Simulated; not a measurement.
Entries from a set of simulations; values are calculated unless marked as measured.

### Photoemission of C(111) with F

The cell holds 32 atoms: 4 F, 24 C and 4 H. Cell: a = 5.044 Å, b = 5.044 Å, c = 21.024 Å, α = 90.0°, β = 90.0°, γ = 60.0°. It derives from C. How the cell was made: terminated face; group: F; share of top atoms: 1; rest: H; oxygen in back bonds: 0; lower face: H.; then relaxed. Regions: ad, 4 atoms (4 F); L1, 4 atoms (4 C); L2, 4 atoms (4 C); L3, 4 atoms (4 C); mid, 4 atoms (4 C); rest, 12 atoms (8 C and 4 H). Vacuum lies along c.

| Item | Value |
| --- | --- |
| method | DFT, PBE, plane-wave PAW, default files, scalar-relativistic |
| program | unnamed code |
| settings of one run | cutoff 420 eV, 6×6×1 k-mesh, Fermi-Dirac occupations, smearing width 0.02 eV, photon energies (21.2, 100, 1486.7, 5414.7) eV, gaussian fwhm 0.6 eV, lorentzian fwhm at zero 0.05 eV, lorentzian slope 0.08 eV per eV, sample temperature 20 K, light unpolarised, analyser angle 90 deg from the beam (unpolarised) or the polarisation (linear), emission gaussian fwhm 0.5 eV, emission angle 75 deg from the normal, DOS method Gaussian, spectral half width 0.1 eV, supercell matrix ([2, 0, 0], [0, 2, 0], [0, 0, 1]), paw, dipole on, PAW set soft 2 |
| cost | 3 runs, 6.6 min in all on 4 threads of Arm Neoverse V1, shared host (the runs of this entry) |
| notes | The program’s warnings: xc potential rough in thin density. The affinity uses the Kohn–Sham gap, which is too small, so the true affinity is lower and the true ionisation potential usually higher. |
| ionisation potential | 7.90 eV (upper face; lower face 3.26 eV) |
| electron affinity (Kohn–Sham) | 5.44 eV (slab's lowest empty level against the upper vacuum) |
| C core shifts among the listed atoms, from the last listed one | -0.04 to +1.24 eV |

The valence top of C(111) with F lies 7.90 eV (upper face; lower face 3.26 eV) below the vacuum and the lowest empty level 5.44 eV below the vacuum of the upper face. That empty level sits on the lower face (87 % of its weight), so it is a surface level and no edge of the bulk's conduction band; it lies 0.80 eV below the vacuum of that face.

[Hosts, paths, dates, database ids (printed as entryN), source tags and the programs' standing remarks are cut or masked in the printed files.]

[Maps of the electrostatic potential energy from the program leave out the sawtooth potential of an applied field or a dipole correction, so their vacuum need not be flat; work functions include it.]
